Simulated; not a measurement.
## Ga3As2P (zincblende [001] superlattice): converging the G0W0 gap

How do accuracy and time trade against each other in G0W0 on Ga3As2P (zincblende [001] superlattice)?

Main program and level: unnamed code; G0W0 on PBEsol, plane waves, PAW; PAW set soft_1.

### 1. The structure

The cell holds 12 atoms: 6 Ga, 4 As and 2 P. Cell: a = 3.953 Å, b = 3.953 Å, c = 16.719 Å, α = 90.0°, β = 90.0°, γ = 90.0°. It derives from GaAs. Regions: GaAs, 8 atoms (4 Ga and 4 As); GaP, 4 atoms (2 Ga and 2 P). The structure's axis is c.

The structure was relaxed with PBEsol. The runs that relaxed it are not among those shown.

### 2. 275 empty bands, screening to 60 eV

G0W0 replaces the xc potential by the self-energy, built once from these orbitals. Only a window of levels is corrected, while the sums run over the empty bands that the input names. This step takes PAW set soft_1 files.

File input.yaml:

```yaml
crystal:
  lattice:
    - [3.9526667531, 0.0, 0.0]
    - [0.0, 3.9526667531, 0.0]
    - [0.0, 0.0, 16.7187632196]
  atoms:
    - { symbol: Ga, position: [0.0, 0.0, 0.0395351084] }
    - { symbol: As, position: [0.5, 0.0, 0.1249220021] }
    - { symbol: Ga, position: [0.5, 0.5, 0.2101910291] }
    - { symbol: As, position: [0.0, 0.5, 0.2956087313] }
    - { symbol: Ga, position: [0.0, 0.0, 0.381024283] }
    - { symbol: As, position: [0.5, 0.0, 0.4664398346] }
    - { symbol: Ga, position: [0.5, 0.5, 0.5518575369] }
    - { symbol: As, position: [0.0, 0.5, 0.6371265638] }
    - { symbol: Ga, position: [0.0, 0.0, 0.7225134575] }
    - { symbol: P, position: [0.5, 0.0, 0.8017342396] }
    - { symbol: Ga, position: [0.5, 0.5, 0.881024283] }
    - { symbol: P, position: [0.0, 0.5, 0.9603143264] }
kpoints:
  mp_grid: { grid: [4, 4, 2] }
hamiltonian:
  xc: pbesol
  pseudopotentials: { kind: paw, paw: { folder: soft_1 }, xc_functional: pbe }
scf:
  occupations: { method: fixed }
gw:
  n_empty_bands: 275
  ecut_chi: 60
  qp_bands: [v4, c4]
  qp_kpoints: band_edges
  screening: { model: contour_deformation }
```

Launch:

```console
$ dft run input.yaml --threads 2 --pin off --max-ram 73728MiB --backend cuda --events-out ev --progress --plain --runs-dir out --devices 1 --max-vram 13GiB
```

Numbers of over 12 decimals in the logs are rounded to 6 here.

Log:

```text
GPUs: using 1 of 1 available (devices: 1).
Engine: dft, x86_64-unknown-linux-gnu
Pseudopotentials: kind: paw
Pseudopotential: Ga, paw, valence charge 13, recommended cutoff 420 eV (normal), soft_1/Ga.paw
Pseudopotential: As, paw, valence charge 15, recommended cutoff 420 eV (normal), soft_1/As.paw
Pseudopotential: P, paw, valence charge 5, recommended cutoff 420 eV (normal), soft_1/P.paw
Functional definition: PBEsol
  exchange = pbesol_x
  correlation = pbesol_c
device memory: the entry about to start is reckoned to put 3.3 GiB on a device that reports 32.2 GiB free (of which the cap on the GPU budget leaves the run 13.0 GiB)
GPU FFT provider: cuFFT
GPU libraries: cuBLAS 13.8.2, cuFFT 12.4.0, cuSOLVER 12.3.4
Crystal: 12 atoms, lattice volume = 261.207 Å³
Basis set: ecut = 420 eV, 5143 PW (Γ)
Bands: 89, of which v1, the nominal top of the filled ones, is band 74 counted from 1 (73 counted from 0)
Symmetry: 8 space group operations
Space group: P-4m2 (ITA 115), of the structure as read, at distance tolerance 6.4e-5 Å
k-points: 12 of 32
Non-local potential: Ga, projectors of the file, l = 0: 2, l = 1: 2, l = 2: 3, l = 3: 1
Non-local potential: As, projectors of the file, l = 0: 2, l = 1: 2, l = 2: 3, l = 3: 1
Non-local potential: P, projectors of the file, l = 0: 2, l = 1: 2, l = 2: 1
PAW form: soft (Blöchl's): semilocal exchange-correlation on the pseudo side does not see the compensation charge
PAW frozen core: Ga, regenerated for the run's functional, and the local potential with it (the file was generated under x = pbe(κ = 0.804, μ = 0.219515), c = pbe(β = 0.066725))
PAW frozen core: As, regenerated for the run's functional, and the local potential with it (the file was generated under x = pbe(κ = 0.804, μ = 0.219515), c = pbe(β = 0.066725))
PAW frozen core: P, regenerated for the run's functional, and the local potential with it (the file was generated under x = pbe(κ = 0.804, μ = 0.219515), c = pbe(β = 0.066725))
PAW one-centre angular grid: Ga, 590 points (default); XC on 64 Gauss nodes
PAW one-centre angular grid: As, 590 points (default); XC on 64 Gauss nodes
PAW one-centre angular grid: P, 110 points (default); XC on 64 Gauss nodes
Initial density: superposition of atomic densities (chi_scale 0.1, normalization cell, long waves kept (reshape's long-wave potential 0.59 eV rms))
Initial wavefunctions: pseudopotential atomic-orbital guess
GPU buffer pool allocated for 87480 grid points (all kernels)
GPU transforms: local potential and band sums: pruned to the plane-wave sphere, on 27×27×120
Functional: x = pbesol(κ = 0.804, μ = 0.123457), c = pbesol(β = 0.046)
SCF iter   1: F=—  HF=-43196.361260 eV  |F-HF|=—  |Δ(HF+E_count)|=         —  Δρ=4.49e-2  dr2=6.34e0  ethr=3.10e-3  ⟨swp⟩=5.0  Hψ=3434  notcnv=0  defer=142
preconditioner: auto → Resta (q_TF=auto, 2.482 Å⁻¹)  ε∞=3.8  [insulator: Δε(μ)=0.299 eV  Ē_g=14.298 eV  n_scr=76 (ndim 8)  ℏωp=23.9 eV  f_vac=0.000  ε∞_Penn≈3.8]
SCF iter   2: F=—  HF=-43195.467860 eV  |F-HF|=—  |Δ(HF+E_count)|=   8.93e-1  Δρ=2.50e-2  dr2=1.26e0  ethr=3.10e-3  ⟨swp⟩=2.2  Hψ=1316  notcnv=0  defer=131
SCF iter   3: F=—  HF=-43195.251450 eV  |F-HF|=—  |Δ(HF+E_count)|=   2.16e-1  Δρ=1.13e-2  dr2=3.30e-1  ethr=8.50e-4  ⟨swp⟩=2.0  Hψ=1269  notcnv=0  defer=152
SCF iter   4: F=—  HF=-43195.192868 eV  |F-HF|=—  |Δ(HF+E_count)|=   5.86e-2  Δρ=2.07e-3  dr2=1.46e-2  ethr=2.23e-4  ⟨swp⟩=3.4  Hψ=1890  notcnv=0  defer=153
SCF iter   5: F=—  HF=-43195.193515 eV  |F-HF|=—  |Δ(HF+E_count)|=   6.46e-4  Δρ=1.09e-3  dr2=3.25e-3  ethr=9.87e-6  ⟨swp⟩=3.0  Hψ=1875  notcnv=0  defer=156
SCF iter   6: F=—  HF=-43195.193454 eV  |F-HF|=—  |Δ(HF+E_count)|=   6.10e-5  Δρ=4.47e-4  dr2=7.44e-4  ethr=2.20e-6  ⟨swp⟩=2.0  Hψ=1637  notcnv=0  defer=156
SCF iter   7: F=—  HF=-43195.193700 eV  |F-HF|=—  |Δ(HF+E_count)|=   2.46e-4  Δρ=1.13e-4  dr2=5.24e-5  ethr=5.03e-7  ⟨swp⟩=2.0  Hψ=1869  notcnv=0  defer=156
SCF iter   8: F=—  HF=-43195.193744 eV  |F-HF|=—  |Δ(HF+E_count)|=   4.36e-5  Δρ=4.16e-5  dr2=4.12e-6  ethr=3.54e-8  ⟨swp⟩=2.0  Hψ=1908  notcnv=0  defer=150
SCF iter   9: F=—  HF=-43195.193753 eV  |F-HF|=—  |Δ(HF+E_count)|=   9.13e-6  Δρ=1.17e-5  dr2=3.05e-7  ethr=2.78e-9  ⟨swp⟩=2.0  Hψ=1853  notcnv=0  defer=150
SCF iter  10: F=-43195.193753 eV  HF=-43195.193753 eV  |F-HF|=1.93e-8  |Δ(HF+E_count)|=   4.67e-7  Δρ=3.36e-6  dr2=2.96e-8  ethr=6.76e-11  ⟨swp⟩=12.8  Hψ=5215  notcnv=0
SCF 1 converged in 10 iterations: F = -43195.193753 eV  dr2 = 2.96e-8
  greatest PAW one-centre occupation: 0.999 electrons in one spin orbital (limit 2), on the As atom at site 3 (counted from 0), in its partial waves of l = 2
device memory: the entry about to start is reckoned to put 3.9 GiB (of the 4.0 GiB reckoned in all, the device holds 0.1 GiB already) on a device that reports 32.2 GiB free (of which the cap on the GPU budget leaves the run 12.9 GiB)
NSCF: frozen V_eff on 12 k-points
the band table was solved once the SCF had ended and its energy, with any forces and stress, was formed, with the checks that follow a solve (4155 applications of the Hamiltonian). They found nothing against the state; the energy, forces and stress were not computed again (output.eigenvalues in the input reference)
device memory: the entry about to start is reckoned to put 4.2 GiB on a device that reports 32.4 GiB free (of which the cap on the GPU budget leaves the run 13.0 GiB)
NSCF: frozen V_eff on 12 k-points
G₀W₀ screening: q 1/12
[... further progress lines ...]
SCF converged after 10 iterations
Free energy (F): -43195.193753 eV
Harris-Foulkes:  -43195.193753 eV  (|F-HF|=1.93e-8)
Internal energy: -43195.193753 eV  (E = F + TS)
E sigma→0 (E₀):  -43195.193753 eV
Fermi energy:    7.614773 eV
--- Per-component energies (eV) ---
  E_band       = -1414.192982
  E_kinetic    = 1201.710415
  E_local      = -20139.331540  (includes V_loc(G=0)·N_el)
  E_nonlocal   = -2054.076387
  E_hartree    = 11623.059247
  E_xc         = -801.816104
  E_vxc        = -754.245739  (∫ρ·V_xc dr)
  E_paw        = -20685.286745  (= ΣΔE_a)
  E_vpaw       = -2914.347774  (= ΣTr[D̂ρ^β])
  E_aug_tail   = -0.001227  (compensation charges beyond the density's cutoff)
  E_ewald      = -12348.587199
  E_core_change = 9.135788  (= ΣΔE_core)
  E_smearing   = -0.000000  (= −TS)
  E_closure    = 0.000000  (closes the sum)
  Σ components = -43195.193753   (vs F -43195.193753, Δ=0.00e0)
--- Band table (eV; the first three rows and the last of 12) ---
  k-point 0: bands = [... 70 lower, 6.6516, 7.5709, 7.6148, 7.6148, 8.4309, 8.8147, 8.8724, 9.1653, ... 11 higher]
  k-point 1: bands = [... 70 lower, 7.1373, 7.1373, 7.3856, 7.3856, 8.7684, 8.8563, 9.3529, 9.4134, ... 11 higher]
  k-point 2: bands = [... 70 lower, 6.7412, 6.7582, 6.7784, 7.3595, 9.2079, 9.2730, 9.4299, 9.9121, ... 11 higher]
  k-point 11: bands = [... 70 lower, 4.6353, 4.6679, 4.7111, 4.7111, 9.4406, 9.4406, 9.5921, 9.5921, ... 11 higher]
--- G₀W₀: contour deformation, 7 samples at zero and on the imaginary axis and 1 off it, 32 q-points, 275 empty bands' worth ---
  eigenvalues of the whole cell's RPA ε∞ on this k-mesh (on a slab, of 1 + 4πα/V) = 19.4156, 25.0673, 25.0673; static W/v taken at q = 0 is 0.037213
  gw.qp_kpoints: band_edges: 8 of 12 stored k-points solved, in 1 pass; an edge of the gap read off the rows below is read off those points alone
    valence top: of the k-points left out ik 6 came nearest to being solved in a further pass, in band 74 (counted from 1, as in the quasiparticle table): it holds the edge there only if its correction is more favourable than any solved in that band by at least 1.183 eV; those differ by 0.128 eV
    conduction bottom: of the k-points left out ik 6 came nearest to being solved in a further pass, in band 75 (counted from 1, as in the quasiparticle table): it holds the edge there only if its correction is more favourable than any solved in that band by at least 0.635 eV; those differ by 0.565 eV
  `?` marks the rows in doubt; gw_qp.tsv's column doubts and the gw_qp event give each row's grounds
    ik  band        ε_KS         Σx   Σc(E_QP)       V_xc       Z   E_QP_lin       E_QP  E_QP is
     0    71      6.6516   -16.2366     1.7525   -14.3179  0.7568     6.4847     6.4854  root
     0    72      7.5709   -16.5444     1.0817   -15.3913  0.7676     7.4995     7.4996  root
     0    73      7.6148   -16.9793     1.4686   -15.4009  0.7657     7.5047     7.5050  root
     0    74      7.6148   -16.9793     1.4686   -15.4009  0.7657     7.5047     7.5050  root
     0    75      8.4309   -11.7772    -3.3140   -15.8671  0.7769     9.2638     9.2068  root ?
     0    76      8.8147    -7.6698    -3.7009   -11.7613  0.7734     9.2097     9.2052  root
     0    77      8.8724    -6.8264    -3.6900   -10.7601  0.7799     9.1177     9.1162  root
     0    78      9.1653    -7.3350    -3.6867   -11.3280  0.7789     9.4742     9.4716  root
     1    71      7.1373   -16.6597     1.6031   -14.9166  0.7598     6.9968     6.9973  root
     1    72      7.1373   -16.6597     1.6031   -14.9166  0.7598     6.9968     6.9973  root
     1    73      7.3856   -16.6218     1.4976   -15.0050  0.7649     7.2662     7.2665  root
     1    74      7.3856   -16.6218     1.4976   -15.0050  0.7649     7.2662     7.2665  root
     1    75      8.7684    -7.5660    -3.6764   -11.6025  0.7750     9.1322     9.1285  root
     1    76      8.8563    -6.9773    -3.6704   -10.9082  0.7796     9.1186     9.1168  root
     1    77      9.3529   -10.7492    -3.3652   -14.7143  0.7668     9.9676     9.9528  root
     1    78      9.4134    -7.1165    -3.7872   -11.1966  0.7771     9.7088     9.7064  root
     2    71      6.7412   -16.1366     1.4173   -14.6078  0.7612     6.6294     6.6297  root
     2    72      6.7582   -16.4202     1.7578   -14.5054  0.7582     6.6006     6.6012  root
     2    73      6.7784   -16.1151     1.4100   -14.5927  0.7618     6.6658     6.6661  root
     2    74      7.3595   -16.8457     1.5778   -15.1484  0.7636     7.2397     7.2400  root
     2    75      9.2079    -9.4271    -3.5548   -13.5351  0.7728     9.7725     9.7612  root
     2    76      9.2730    -9.6407    -3.5391   -13.7460  0.7732     9.8512     9.8391  root
     2    77      9.4299    -8.0332    -3.7492   -12.2030  0.7747     9.8561     9.8504  root
     2    78      9.9121    -8.3794    -3.8496   -12.6786  0.7698    10.3687    10.3617  root
     3    71      6.6832   -16.0162     1.4612   -14.4299  0.7598     6.5577     6.5580  root
[...]
11    71      4.6353   -15.5438     2.3464   -12.9485  0.7310     4.3844     4.3864  root
    11    72      4.6679   -15.5367     2.3316   -12.9559  0.7318     4.4167     4.4188  root
    11    73      4.7111   -15.3320     2.2535   -12.8407  0.7342     4.4714     4.4733  root
    11    74      4.7111   -15.3320     2.2535   -12.8407  0.7342     4.4714     4.4733  root
    11    75      9.4406    -7.2218    -3.6415   -11.1143  0.7798     9.6932     9.6916  root
    11    76      9.4406    -7.2218    -3.6415   -11.1143  0.7798     9.6932     9.6916  root
    11    77      9.5921    -7.1434    -3.6699   -11.0432  0.7798     9.8233     9.8219  root
    11    78      9.5921    -7.1434    -3.6699   -11.0432  0.7798     9.8233     9.8219  root
```

The job ended after 18 s (1 × NVIDIA H100 80GB HBM3 (shared by 6 runs) with 2 threads of AMD EPYC 7R13 (Zen 3), shared host; peak memory 1.7 GiB).

Numbers from this step:

* bands summed: 349
* RPA ε∞ on this mesh (eigenvalues): 19.42, 25.07, 25.07
* plane waves in the screening matrix: 289
* q-points in the mesh: 32
* G0W0 gap on the mesh: 1.611 eV
* k of the valence top: 0, 0, 0
* k of the conduction bottom: 0, 0, 0
* starting gap on the mesh: 0.8161 eV
* Z at the valence top: 0.7657
* Z at the conduction bottom: 0.7799
* least direct G0W0 gap on the computed points: 1.611 eV

The gap on the mesh goes from 0.82 eV to 1.61 eV, a correction of +0.80 eV, though a band edge has moved to another state.

### 3. 1089 empty bands, screening to 150 eV

Another rung: the empty bands reach about as high as the screening cutoff, so the two stay in balance.

input.yaml: that of step 2 with these lines changed.

```diff
@@ -26,4 +26,4 @@
 gw:
-  n_empty_bands: 275
-  ecut_chi: 60
+  n_empty_bands: 1089
+  ecut_chi: 150.0
   qp_bands: [v4, c4]
```

Log:

```text
GPUs: using 1 of 1 available (devices: 1).
[...]
GPU FFT provider: cuFFT
GPU libraries: cuBLAS 13.8.2, cuFFT 12.4.0, cuSOLVER 12.3.4
Crystal: 12 atoms, lattice volume = 261.207 Å³
Basis set: ecut = 420 eV, 5143 PW (Γ)
Bands: 89, of which v1, the nominal top of the filled ones, is band 74 counted from 1 (73 counted from 0)
[... 1 set-up line left out ...]
[...]
k-points: 12 of 32
[...]
GPU buffer pool allocated for 87480 grid points (all kernels)
[...]
SCF iter   1: F=—  HF=-43196.361260 eV  |F-HF|=—  |Δ(HF+E_count)|=         —  Δρ=4.49e-2  dr2=6.34e0  ethr=3.10e-3  ⟨swp⟩=5.0  Hψ=3434  notcnv=0  defer=142
[...]
SCF iter  10: F=-43195.193753 eV  HF=-43195.193753 eV  |F-HF|=1.93e-8  |Δ(HF+E_count)|=   4.67e-7  Δρ=3.36e-6  dr2=2.96e-8  ethr=6.76e-11  ⟨swp⟩=12.8  Hψ=5215  notcnv=0
SCF 1 converged in 10 iterations: F = -43195.193753 eV  dr2 = 2.96e-8
[...]
NSCF: frozen V_eff on 12 k-points
[...]
G₀W₀ screening: q 1/12
[... further progress lines ...]
SCF converged after 10 iterations
Free energy (F): -43195.193753 eV
[...]
Internal energy: -43195.193753 eV  (E = F + TS)
E sigma→0 (E₀):  -43195.193753 eV
Fermi energy:    7.614773 eV
[...]
--- Band table (eV; the first three rows and the last of 12) ---
  k-point 0: bands = [... 70 lower, 6.6516, 7.5709, 7.6148, 7.6148, 8.4309, 8.8147, 8.8724, 9.1653, ... 11 higher]
  k-point 1: bands = [... 70 lower, 7.1373, 7.1373, 7.3856, 7.3856, 8.7684, 8.8563, 9.3529, 9.4134, ... 11 higher]
  k-point 2: bands = [... 70 lower, 6.7412, 6.7582, 6.7784, 7.3595, 9.2079, 9.2730, 9.4299, 9.9121, ... 11 higher]
  k-point 11: bands = [... 70 lower, 4.6353, 4.6679, 4.7111, 4.7111, 9.4406, 9.4406, 9.5921, 9.5921, ... 11 higher]
[...]
bands read: the sum over 1163 bands ends inside a degenerate multiplet in 1 slot, whose members it reads at an even weight; the widest, k=0: bands 1163 to 1164 (counted from 1) at 1/2 each
[...]
0    71      6.6516   -16.2366     1.3900   -14.3179  0.7550     6.1124     6.1229  root
     0    72      7.5709   -16.5444     0.6788   -15.3913  0.7645     7.0903     7.0967  root
     0    73      7.6148   -16.9793     1.0665   -15.4009  0.7629     7.0944     7.1029  root
     0    74      7.6148   -16.9793     1.0665   -15.4009  0.7629     7.0944     7.1029  root
     0    75      8.4309   -11.7772    -3.7714   -15.8671  0.7753     8.7518     8.7495  root
     0    76      8.8147    -7.6698    -3.9610   -11.7613  0.7724     8.9455     8.9451  root
     0    77      8.8724    -6.8264    -3.8895   -10.7601  0.7795     8.9167     8.9166  root
     0    78      9.1653    -7.3350    -3.9162   -11.3280  0.7787     9.2423     9.2422  root
[...]
11    75      9.4406    -7.2218    -3.8570   -11.1143  0.7795     9.4761     9.4761  root
    11    76      9.4406    -7.2218    -3.8570   -11.1143  0.7795     9.4761     9.4761  root
    11    77      9.5921    -7.1434    -3.8767   -11.0432  0.7794     9.6150     9.6150  root
    11    78      9.5921    -7.1434    -3.8767   -11.0432  0.7794     9.6150     9.6150  root
```

Run time: 1.8 min. Hardware: 1 × NVIDIA H100 80GB HBM3 (shared by 6 runs) with 2 threads; peak memory 4.7 GiB; 3.1 min of CPU time.

This step gave:

| Property | Result |
| --- | --- |
| bands summed | 1163 |
| RPA ε∞ on this mesh (eigenvalues) | 19.46, 25.14, 25.14 |
| plane waves in the screening matrix | 1053 |
| q-points in the mesh | 32 |
| G0W0 gap on the mesh | 1.647 eV |
| k of the valence top | 0, 0, 0 |
| k of the conduction bottom | 0, 0, 0 |
| starting gap on the mesh | 0.8161 eV |
| Z at the valence top | 0.7629 |
| Z at the conduction bottom | 0.7753 |
| least direct G0W0 gap on the computed points | 1.647 eV |

Against the run with 4×4×2 mesh, 275 empty bands, screening to 60 eV, PAW set soft_1 files, the gap moves by +0.04 eV.

### 4. Convergence and cost

Times are wall times on 1 × NVIDIA H100 80GB HBM3 (shared by 6 runs) with 2 threads of AMD EPYC 7R13 (Zen 3), shared host, good to a factor of about two.

```
 mesh           files            frequency  bands summed  cutoff (eV)  start (eV)  G0W0 (eV)     time  host memory (GiB)
4×4×2  PAW set soft_1  contour deformation           349           60       0.816      1.611     18 s                1.7
4×4×2  PAW set soft_1  contour deformation          1163          150       0.816      1.647  1.8 min                4.7
```

The parts of the quasiparticle energy at the two band edges (eV; QP = start + Σx + Σc − Vxc):

```
       run               edge  start      Σx     Σc     Vxc     Z    QP
 349 bands        valence top   7.61  -16.98   1.47  -15.40  0.77  7.50
 349 bands  conduction bottom   8.87   -6.83  -3.69  -10.76  0.78  9.12
1163 bands        valence top   7.61  -16.98   1.07  -15.40  0.76  7.10
1163 bands  conduction bottom   8.43  -11.78  -3.77  -15.87  0.78  8.75
```

 Where G0W0 reorders the edges (349 bands), the two states listed lie further apart at the start than the starting gap.

### 5. Results

```yaml
349_bands_60_ev: 1.611 eV
1163_bands_150_ev: 1.647 eV
mesh_and_start: 4×4×2, PBEsol
```

What this shows: From 349 to 1163 bands the gap moves by +0.04 eV while the time grows 6.1-fold. The states at the edges change along the series or lie close to crossing, so no limit is drawn from it. The 4×4×2 mesh is coarse for this cell (its supercell is 16 Å along the shortest edge). The RPA ε∞ on it, from the PBEsol start, is 19.46 and 25.14; such meshes misread the long-range screening, most where the gap is narrow. The many-body steps are scalar-relativistic: spin-orbit coupling is not in them.

[Paths, hosts, dates, memory and timing lines, banners, echoed tables and standing remarks are left out of the program output.]

[Logs are printed without paths, hosts, clocks, repeated set-up lines and the standing remarks that a program may print on its own settings, such as how far it seeks lower states.]

[Runs of the session that timed out or met a known fault of the program may be left out.]

[Cells called generated may have been cut or substituted from an entry of the Crystallography Open Database or the Materials Project.]

[Hosts, paths, dates, database ids (printed as entryN), source tags and the programs' standing remarks are cut or masked in the printed files.]
